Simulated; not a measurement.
**1T-SiTe2 monolayer in a perpendicular field**

Aim: how the 1T-SiTe2 monolayer screens a field along its normal, and what the field does to its bands. A positive field points along +c.

Method: plane-wave DFT, PBE-D3(BJ), built-in PAW (set soft_1); PAW set soft_1.

### Step 1. Set-up

The cell holds 3 atoms: 2 Te and 1 Si. Its edges and angles: a = 3.423 Å, b = 3.423 Å, c = 36.421 Å, α = 90.0°, β = 90.0°, γ = 120.0°. Vacuum lies along c.

Coordinates:

```cif
data_structure
_symmetry_space_group_name_H-M 'P 1'
_symmetry_Int_Tables_number 1
_cell_length_a 3.4226
_cell_length_b 3.4226
_cell_length_c 36.4206
_cell_angle_alpha 90.000
_cell_angle_beta 90.000
_cell_angle_gamma 120.000
_cell_volume 369.48
loop_
_atom_site_label
_atom_site_type_symbol
_atom_site_fract_x
_atom_site_fract_y
_atom_site_fract_z
_atom_site_occupancy
Te1 Te 0.66667 0.33333 0.46265 1
Si2 Si 0.00000 0.00000 0.50000 1
Te3 Te 0.33333 0.66667 0.53735 1
```

### Step 2. Relaxing the slab

The starting cell is a guess, so the in-plane lattice and the atoms are relaxed first, with the slab cut off from its images along the normal.

The input, input.yaml:

```yaml
crystal:
  lattice:
    - [3.422597, 0.0, 0.0]
    - [-1.7112985, 2.9640559489, 0.0]
    - [0.0, 0.0, 36.4206452122]
  atoms:
    - { symbol: Te, position: [0.6666666667, 0.3333333333, 0.462649684] }
    - { symbol: Si, position: [0.0, 0.0, 0.5] }
    - { symbol: Te, position: [0.3333333333, 0.6666666667, 0.537350316] }
  periodic: [true, true, false]
kpoints:
  mp_grid: { grid: [12, 12, 1] }
hamiltonian:
  xc: pbe
  dispersion: d3bj
  pseudopotentials: { kind: paw, paw: { folder: soft_1 } }
scf:
  occupations: { method: fermi_dirac, width: 0.05 }
  convergence: { dr2_threshold: 1.0e-09 }
relax:
  f_tol: 0.004
  max_steps: 90
  cell: {}
output:
  write_potential: true
  write_density: true
  volumetric_format: npy
```

The run is started by

```console
dft run input.yaml --threads 2 --pin off --max-ram 3072MiB --backend cpu --events-out ev --progress --plain --runs-dir out
```

Numbers of over 12 decimals in the logs are rounded to 6 here.

The log of the run:

```text
Warning: relax.cell: scf.convergence.dr2_threshold = 1e-9 eV is looser than the 1.85397116186e-10 eV advised for a relaxation that steers and ends on the stress (1e-10 eV for each atom of the cell: 3, times the square of relax.cell.stress_2d_tol = 0.05 N/m over 12.7 Å (the atoms' height at the walk's start and 5 Å past either face), 3.931e-2 GPa, over a crystal's default 0.05). What an SCF threshold leaves in a stress goes as its square root, and in the free energy as the threshold itself, and one threshold admits the most on a small cell: [figures from the program's tests cut] Set scf.convergence.dr2_threshold to 1.85397116186e-10 eV or tighter. [rest of the remark cut]
Engine: dft, x86_64-unknown-linux-gnu
Pseudopotentials: kind: paw
Pseudopotential: Te, paw, valence charge 16, recommended cutoff 420 eV (normal), soft_1/Te.paw
Pseudopotential: Si, paw, valence charge 4, recommended cutoff 420 eV (normal), soft_1/Si.paw
Functional definition: PBE
  parameter kappa = 0.804
  parameter beta = 0.066725
  exchange = pbe_x(kappa = kappa, mu = beta*pi^2/3)
  correlation = pbe_c(beta = beta)
Crystal: 3 atoms, lattice volume = 369.479 Å³
Basis set: ecut = 420 eV, 7201 PW (Γ), exchange–correlation on 48×48×500 points (8 copies of the dense FFT grid, shifted against one another)
Bands: 22, of which v1, the nominal top of the filled ones, is band 18 counted from 1 (17 counted from 0)
Symmetry: 12 space group operations
Space group: P-3m1 (ITA 164), of the structure as read, at distance tolerance 7.2e-5 Å
k-points: 19 of 144
Non-local potential: Te, projectors of the file, l = 0: 2, l = 1: 2, l = 2: 2, l = 3: 1
Non-local potential: Si, projectors of the file, l = 0: 2, l = 1: 2, l = 2: 1
PAW form: soft (Blöchl's): semilocal exchange-correlation on the pseudo side does not see the compensation charge
PAW one-centre angular grid: Te, 590 points (default); XC on 64 Gauss nodes
PAW one-centre angular grid: Si, 110 points (default); XC on 64 Gauss nodes
Initial density: superposition of atomic densities (neutral atoms: chi_scale 0, normalization atom)
Initial wavefunctions: pseudopotential atomic-orbital guess
Functional: x = pbe(κ = 0.804, μ = 0.219515), c = pbe(β = 0.066725)
SCF iter   1: F=—  HF=-14594.380049 eV  |F-HF|=—  |Δ(HF+E_count)|=         —  Δρ=1.47e-2  dr2=1.54e0  ethr=3.10e-3  ⟨swp⟩=21.8  Hψ=4445  notcnv=0
preconditioner: auto → LDOS  [metal: Δε(μ)=0.086 eV  Ē_g=10.198 eV  σ=0.050 eV  W_gap=0.40  n_scr=20 (ndim 8)  ℏωp=7.7 eV  f_vac=0.797  D(μ)=1.22/eV (n_scr^D=8)  β→1.0]
SCF iter   2: F=—  HF=-14594.220938 eV  |F-HF|=—  |Δ(HF+E_count)|=   1.59e-1  Δρ=7.50e-3  dr2=6.97e-1  ethr=3.10e-3  ⟨swp⟩=5.6  Hψ=1345  notcnv=0
SCF iter   3: F=—  HF=-14594.089493 eV  |F-HF|=—  |Δ(HF+E_count)|=   1.31e-1  Δρ=3.29e-3  dr2=8.23e-2  ethr=1.94e-3  ⟨swp⟩=5.7  Hψ=1479  notcnv=0
SCF iter   4: F=—  HF=-14594.073514 eV  |F-HF|=—  |Δ(HF+E_count)|=   1.60e-2  Δρ=7.29e-4  dr2=4.24e-3  ethr=2.29e-4  ⟨swp⟩=4.8  Hψ=1131  notcnv=0
SCF iter   5: F=—  HF=-14594.073268 eV  |F-HF|=—  |Δ(HF+E_count)|=   2.46e-4  Δρ=1.58e-4  dr2=1.08e-4  ethr=1.18e-5  ⟨swp⟩=4.1  Hψ=1011  notcnv=0
SCF iter   6: F=—  HF=-14594.073307 eV  |F-HF|=—  |Δ(HF+E_count)|=   3.94e-5  Δρ=2.65e-5  dr2=2.64e-6  ethr=2.99e-7  ⟨swp⟩=3.6  Hψ=1043  notcnv=0
SCF iter   7: F=—  HF=-14594.073233 eV  |F-HF|=—  |Δ(HF+E_count)|=   7.40e-5  Δρ=4.05e-6  dr2=5.56e-8  ethr=7.34e-9  ⟨swp⟩=4.2  Hψ=1177  notcnv=0
SCF iter   8: F=—  HF=-14594.073233 eV  |F-HF|=—  |Δ(HF+E_count)|=   9.93e-8  Δρ=1.32e-6  dr2=5.47e-9  ethr=1.54e-10  ⟨swp⟩=3.5  Hψ=1028  notcnv=0
SCF iter   9: F=-14594.073233 eV  HF=-14594.073233 eV  |F-HF|=4.07e-9  |Δ(HF+E_count)|=   1.20e-8  Δρ=2.62e-7  dr2=1.73e-10  ethr=2.78e-12  ⟨swp⟩=15.6  Hψ=3979  notcnv=0
SCF 1 converged in 9 iterations: F = -14594.073233 eV  dr2 = 1.73e-10
  greatest PAW one-centre occupation: 0.998 electrons in one spin orbital (limit 2), on the Te atom at site 2 (counted from 0), in its partial waves of l = 2
relax step   1: F+E_penalty+E_count = -14594.07323334 eV  Δ(F+E_penalty+E_count) = +0.000e0 eV  max|allowed force component| = 6.165e0 eV/Å  Δτ_max = 0.0000 Å  P = +25.430 N/m  Ω = 369.479 Å³  fix = [c, alpha, beta]  reactions: c +0.000 N/m  (9 SCF iters, accepted)
Crystal: 3 atoms, lattice volume = 377.052 Å³
Basis set: ecut = 420 eV, 7315 PW (Γ), exchange–correlation on 48×48×500 points (8 copies of the dense FFT grid, shifted against one another)
Initial density: handed on by an earlier stage of this run
Initial wavefunctions: those handed on with the density
iter 1 solved again at ethr=2.78e-4 eV; its pass at ethr=3.10e-3 eV (dr2=1.00e-1 eV) is discarded
SCF iter   1: F=—  HF=-14595.885812 eV  |F-HF|=—  |Δ(HF+E_count)|=         —  Δρ=5.23e-3  dr2=1.01e-1  ethr=2.78e-4  ⟨swp⟩=2.9  Hψ=4175  notcnv=0
preconditioner: auto → LDOS  [metal: Δε(μ)=0.079 eV  Ē_g=9.364 eV  σ=0.050 eV  W_gap=0.37  n_scr=20 (ndim 8)  ℏωp=7.6 eV  f_vac=0.789  D(μ)=1.55/eV (n_scr^D=8)  β→1.0]
SCF iter   2: F=—  HF=-14595.865393 eV  |F-HF|=—  |Δ(HF+E_count)|=   2.04e-2  Δρ=1.18e-3  dr2=5.60e-3  ethr=2.78e-4  ⟨swp⟩=3.8  Hψ=804  notcnv=0
SCF iter   3: F=—  HF=-14595.864984 eV  |F-HF|=—  |Δ(HF+E_count)|=   4.09e-4  Δρ=3.91e-4  dr2=1.04e-3  ethr=1.56e-5  ⟨swp⟩=3.9  Hψ=988  notcnv=0
SCF iter   4: F=—  HF=-14595.864831 eV  |F-HF|=—  |Δ(HF+E_count)|=   1.53e-4  Δρ=8.54e-5  dr2=3.98e-5  ethr=2.88e-6  ⟨swp⟩=3.4  Hψ=878  notcnv=0
SCF iter   5: F=—  HF=-14595.864823 eV  |F-HF|=—  |Δ(HF+E_count)|=   8.04e-6  Δρ=4.03e-5  dr2=1.07e-5  ethr=1.11e-7  ⟨swp⟩=3.3  Hψ=969  notcnv=0
SCF iter   6: F=—  HF=-14595.864825 eV  |F-HF|=—  |Δ(HF+E_count)|=   1.70e-6  Δρ=8.40e-6  dr2=2.31e-7  ethr=2.98e-8  ⟨swp⟩=3.8  Hψ=1071  notcnv=0
SCF iter   7: F=—  HF=-14595.864771 eV  |F-HF|=—  |Δ(HF+E_count)|=   5.36e-5  Δρ=2.25e-6  dr2=1.48e-8  ethr=6.42e-10  ⟨swp⟩=3.8  Hψ=988  notcnv=0
SCF iter   8: F=—  HF=-14595.864771 eV  |F-HF|=—  |Δ(HF+E_count)|=   4.57e-8  Δρ=5.39e-7  dr2=1.18e-9  ethr=4.11e-11  ⟨swp⟩=3.2  Hψ=906  notcnv=0
SCF iter   9: F=-14595.864771 eV  HF=-14595.864771 eV  |F-HF|=1.20e-9  |Δ(HF+E_count)|=   2.27e-9  Δρ=1.05e-7  dr2=5.34e-11  ethr=2.78e-12  ⟨swp⟩=13.6  Hψ=3512  notcnv=0
SCF 2 converged in 9 iterations: F = -14595.864771 eV  dr2 = 5.34e-11
relax step   2: F+E_penalty+E_count = -14595.86477131 eV  Δ(F+E_penalty+E_count) = -1.792e0 eV  max|allowed force component| = 1.978e0 eV/Å  Δτ_max = 0.1950 Å  P = +14.624 N/m  Ω = 377.052 Å³  energy of the carried Pulay correction = -2.827e-4 eV  fix = [c, alpha, beta]  reactions: c +0.000 N/m  (9 SCF iters, accepted)
Crystal: 3 atoms, lattice volume = 414.397 Å³
[...]
SCF iter   2: F=—  HF=-14596.550095 eV  |F-HF|=—  |Δ(HF+E_count)|=   1.95e-2  Δρ=1.31e-3  dr2=1.67e-2  ethr=3.13e-4  ⟨swp⟩=5.1  Hψ=1025  notcnv=0
SCF iter   3: F=—  HF=-14596.547978 eV  |F-HF|=—  |Δ(HF+E_count)|=   2.12e-3  Δρ=5.97e-4  dr2=2.94e-3  ethr=4.64e-5  ⟨swp⟩=3.3  Hψ=1028  notcnv=0
SCF iter   4: F=—  HF=-14596.547383 eV  |F-HF|=—  |Δ(HF+E_count)|=   5.95e-4  Δρ=1.22e-4  dr2=1.25e-4  ethr=8.18e-6  ⟨swp⟩=3.7  Hψ=910  notcnv=0
SCF iter   5: F=—  HF=-14596.547389 eV  |F-HF|=—  |Δ(HF+E_count)|=   5.98e-6  Δρ=2.43e-5  dr2=4.95e-6  ethr=3.46e-7  ⟨swp⟩=3.4  Hψ=875  notcnv=0
SCF iter   6: F=—  HF=-14596.547394 eV  |F-HF|=—  |Δ(HF+E_count)|=   5.02e-6  Δρ=6.53e-6  dr2=2.48e-7  ethr=1.37e-8  ⟨swp⟩=3.6  Hψ=937  notcnv=0
SCF iter   7: F=—  HF=-14596.547339 eV  |F-HF|=—  |Δ(HF+E_count)|=   5.49e-5  Δρ=1.29e-6  dr2=3.62e-9  ethr=6.89e-10  ⟨swp⟩=3.1  Hψ=951  notcnv=0
SCF iter   8: F=-14596.547339 eV  HF=-14596.547339 eV  |F-HF|=4.85e-9  |Δ(HF+E_count)|=   8.95e-8  Δρ=2.97e-7  dr2=5.98e-10  ethr=2.78e-12  ⟨swp⟩=14.0  Hψ=3591  notcnv=0
SCF 3 converged in 8 iterations: F = -14596.547339 eV  dr2 = 5.98e-10
relax step   3: F+E_penalty+E_count = -14596.54733877 eV  Δ(F+E_penalty+E_count) = -6.826e-1 eV  max|allowed force component| = 8.142e-1 eV/Å  Δτ_max = 0.0298 Å  P = +5.023 N/m  Ω = 414.397 Å³  energy of the carried Pulay correction = -1.597e-3 eV  fix = [c, alpha, beta]  reactions: c +0.000 N/m  (8 SCF iters, accepted)
[...]
relax step   4: F+E_penalty+E_count = -14596.68350016 eV  Δ(F+E_penalty+E_count) = -1.362e-1 eV  max|allowed force component| = 1.939e-1 eV/Å  Δτ_max = 0.0298 Å  P = +1.309 N/m  Ω = 434.790 Å³  energy of the carried Pulay correction = -2.263e-3 eV  fix = [c, alpha, beta]  reactions: c +0.000 N/m  (8 SCF iters, accepted)
[...]
relax step   5: F+E_penalty+E_count = -14596.69487968 eV  Δ(F+E_penalty+E_count) = -1.138e-2 eV  max|allowed force component| = 2.662e-2 eV/Å  Δτ_max = 0.0080 Å  P = +0.186 N/m  Ω = 442.603 Å³  energy of the carried Pulay correction = -2.510e-3 eV  fix = [c, alpha, beta]  reactions: c +0.000 N/m  (7 SCF iters, accepted)
[...]
relax step   6: F+E_penalty+E_count = -14596.69509203 eV  Δ(F+E_penalty+E_count) = -2.123e-4 eV  max|allowed force component| = 2.330e-3 eV/Å  Δτ_max = 0.0016 Å  P = +0.011 N/m  Ω = 443.866 Å³  energy of the carried Pulay correction = -2.549e-3 eV  fix = [c, alpha, beta]  reactions: c +0.000 N/m  (6 SCF iters, accepted)
Basis set: ecut = 420 eV, 8713 PW (Γ), exchange–correlation on 54×54×500 points (8 copies of the dense FFT grid, shifted against one another)
Initial wavefunctions: pseudopotential atomic-orbital guess (no wavefunctions were taken with the density)
iter 1 solved again at ethr=1.08e-6 eV; its pass at ethr=3.10e-3 eV (dr2=3.88e-4 eV) is discarded
SCF iter   1: F=—  HF=-14596.695912 eV  |F-HF|=—  |Δ(HF+E_count)|=         —  Δρ=1.21e-4  dr2=7.05e-6  ethr=1.08e-6  ⟨swp⟩=5.5  Hψ=5372  notcnv=0
preconditioner: auto → LDOS  [metal: Δε(μ)=0.043 eV  Ē_g=8.465 eV  σ=0.050 eV  W_gap=0.21  n_scr=20 (ndim 8)  ℏωp=7.1 eV  f_vac=0.787  D(μ)=1.67/eV (n_scr^D=8)  β→1.0]
SCF iter   2: F=—  HF=-14596.697080 eV  |F-HF|=—  |Δ(HF+E_count)|=   1.17e-3  Δρ=2.57e-5  dr2=4.04e-6  ethr=1.96e-8  ⟨swp⟩=3.2  Hψ=943  notcnv=0
SCF iter   3: F=—  HF=-14596.697070 eV  |F-HF|=—  |Δ(HF+E_count)|=   9.92e-6  Δρ=8.90e-6  dr2=3.46e-7  ethr=1.12e-8  ⟨swp⟩=3.0  Hψ=850  notcnv=0
SCF iter   4: F=—  HF=-14596.697066 eV  |F-HF|=—  |Δ(HF+E_count)|=   4.46e-6  Δρ=1.59e-6  dr2=3.22e-9  ethr=9.61e-10  ⟨swp⟩=3.9  Hψ=1070  notcnv=0
SCF iter   5: F=-14596.697067 eV  HF=-14596.697066 eV  |F-HF|=5.13e-8  |Δ(HF+E_count)|=   9.15e-7  Δρ=2.52e-7  dr2=7.16e-11  ethr=2.78e-12  ⟨swp⟩=18.9  Hψ=4136  notcnv=0
SCF 7 converged in 5 iterations: F = -14596.697067 eV  dr2 = 7.16e-11
relax step   7: F+E_penalty+E_count = -14596.69706653 eV  Δ(F+E_penalty+E_count) = -1.974e-3 eV  max|allowed force component| = 2.907e-3 eV/Å  Δτ_max = 0.0000 Å  P = +0.031 N/m  Ω = 443.866 Å³  fix = [c, alpha, beta]  reactions: c +0.000 N/m  stress off target by 3.08e-2 N/m on what of the cell is left free  SCF on the basis re-selected at this cell (its energy is not comparable with the rows above)  (5 SCF iters)
basis re-selected at this cell: Δ(F+E_penalty+E_count) = -1.974e-3 eV, ΔP = +0.020 N/m vs the last step (what re-selecting the basis moved, of the pressure what is left beyond the Pulay correction that the steps carried, after the strain that the cell walked since its last selection, with what the two solves' SCF thresholds leave and, on support functions, any second-order correction that the steps lacked; it is no measure of the basis error at this ecutwfc). The dense FFT grid was sized anew with the basis: this SCF ran on 27×27×250 points, the steps before it on 24×24×250, so part of this shift can come from that change (see relax.cell in the input reference). [rest of the remark cut]
WARN: The input density's exchange-correlation potential varies sharply where the density is thin. Do not read a vacuum level from v_tot or v_xc, or from such a field of the output density. On a cell that repeats whose density bears no net charge and no dipole along the vacuum's axis use v_es (v_loc + v_h of the components); under efield.dipole_correction with no amplitude use v_es + v_field, which holds any external [...]
SCF converged after 5 iterations
Free energy (F): -14596.697067 eV
Harris-Foulkes:  -14596.697066 eV  (|F-HF|=5.13e-8)
Internal energy: -14596.684386 eV  (E = F + TS)
E sigma→0 (E₀):  -14596.690726 eV
Entropy (-TS):   -0.012680 eV (-4.227 meV/atom)
Fermi energy:    -4.732455 eV
--- Per-component energies (eV) ---
  E_band       = -989.315855
  E_kinetic    = 386.036646
  E_local      = -72976.117604  (includes V_loc(G=0)·N_el)
  E_nonlocal   = 153.156554
  E_hartree    = 36246.220621
  E_xc         = -301.327493
  E_vxc        = -251.550423  (∫ρ·V_xc dr)
  E_paw        = -9853.625134  (= ΣΔE_a)
  E_vpaw       = -793.282235  (= ΣTr[D̂ρ^β])
  E_aug_tail   = 0.000222  (compensation charges beyond the density's cutoff)
  E_ewald      = 31749.915749
  E_disp       = -0.943947  (pairwise vdW)
  E_smearing   = -0.012680  (= −TS)
  E_closure    = 0.000000  (closes the sum)
  Σ components = -14596.697067   (vs F -14596.697067, Δ=0.00e0)
--- Forces (eV/Å), atoms counted from 1 ---
  atom   1  Te     0.00000000    -0.00000000     0.00290660
  atom   2  Si     0.00000000     0.00000000     0.00000000
  atom   3  Te    -0.00000000     0.00000000    -0.00290660
  max |Σ_I F_I| component: 4.63e-18 eV/Å
--- 2D stress c σ (N/m, compression-positive) ---
        0.030794       0.000000      -0.000000
        0.000000       0.030794       0.000000
       -0.000000       0.000000       0.000000
  P = ½ c Tr σ = 0.0308 N/m
--- Band table (eV; the first three rows and the last of 19) ---
  k-point 0: bands = [... 14 lower, -5.2934, -5.2934, -4.6951, -4.6951, -3.3083, -1.5753, -1.4478, -1.4478]
  k-point 1: bands = [... 14 lower, -6.2453, -5.6721, -5.1799, -4.5292, -2.7742, -1.7469, -1.3346, -0.9938]
  k-point 2: bands = [... 14 lower, -6.6724, -6.2584, -6.1685, -4.5361, -3.0405, -1.5371, -0.9825, -0.4473]
  k-point 18: bands = [... 14 lower, -9.3317, -9.1838, -6.2603, -6.2603, -4.1827, -0.7509, -0.7509, -0.1992]
  the weakly bound empty levels are not read free of the cell's end (no_gap_told)
--- Relaxed structure (6 steps of the walk, 6 accepted, 1 SCFs on fresh bases) ---
  F+E_penalty+E_count = -14596.69706653 eV   max|allowed force component| = 2.907e-3 eV/Å   (the final SCF, on the basis selected at the relaxed cell)
  cell:  # Å, volume = 443.8663 Å³
    - [3.751344, 0.0, 0]
    - [-1.875672, 3.248760, 0]
    - [0, 0, 36.4206452122]
  atoms:
    - { symbol: Te, position: [0.666667, 0.333333, 0.455395] }
    - { symbol: Si, position: [0, 0, 0.500000] }
    - { symbol: Te, position: [0.333333, 0.666667, 0.544605] }
```

It took 40 s on 2 threads of Intel Xeon Platinum 8259CL at 2.50GHz (Skylake/Cascade Lake), shared host; peak memory 0.74 GiB.

Step by step:

| step | energy less that of the first step (eV) | largest force component (eV/Å) | volume (Å³) |
| --- | --- | --- | --- |
| 1 | 0.0000 | 6.1647 | 369.48 |
| 2 | -1.7915 | 1.9777 | 377.05 |
| 3 | -2.4741 | 0.8142 | 414.40 |
| 4 | -2.6103 | 0.1939 | 434.79 |
| 5 | -2.6216 | 0.0266 | 442.60 |
| 6 | -2.6219 | 0.0023 | 443.87 |
| 7* | -2.6238 | 0.0029 | 443.87 |

Relaxation steps marked * repeat the geometry before them on a plane-wave basis chosen anew for their cell, so energy and pressure can jump there.

Forces are held to the 12 operations that the run works with; a distortion that breaks them can't arise in this run.

| cell as run | before | after | change |
| --- | --- | --- | --- |
| a (Å) | 3.423 | 3.751 | +9.6 % |
| b (Å) | 3.423 | 3.751 | +9.6 % |

The atoms that moved most (Å, along periodic axes as changes of fractional coordinates times the final cell, across vacuum about the mean position):

| atom | dx | dy | dz | length |
| --- | --- | --- | --- | --- |
| Te3 | 0.000 | 0.000 | 0.264 | 0.264 |
| Te1 | 0.000 | 0.000 | -0.264 | 0.264 |

The relaxed structure:

```cif
data_structure
_symmetry_space_group_name_H-M 'P 1'
_symmetry_Int_Tables_number 1
_cell_length_a 3.7513
_cell_length_b 3.7513
_cell_length_c 36.4206
_cell_angle_alpha 90.000
_cell_angle_beta 90.000
_cell_angle_gamma 120.000
_cell_volume 443.87
loop_
_atom_site_label
_atom_site_type_symbol
_atom_site_fract_x
_atom_site_fract_y
_atom_site_fract_z
_atom_site_occupancy
Te1 Te 0.66667 0.33333 0.45540 1
Si2 Si 0.00000 0.00000 0.50000 1
Te3 Te 0.33333 0.66667 0.54460 1
```

This step gave:

```
energy at zero smearing : -14596.6907 eV
```

The lattice constant a goes from 3.423 to 3.751 Å.

[end of part 1 of 2]

[Logs are printed without paths, hosts, clocks, repeated set-up lines and the standing remarks that a program may print on its own settings, such as how far it seeks lower states.]

[Hosts, paths, dates, database ids (printed as entryN), source tags and the programs' standing remarks are cut or masked in the printed files.]

[Maps of the electrostatic potential energy from the program leave out the sawtooth potential of an applied field or a dipole correction, so their vacuum need not be flat; planar profiles and work functions include it.]
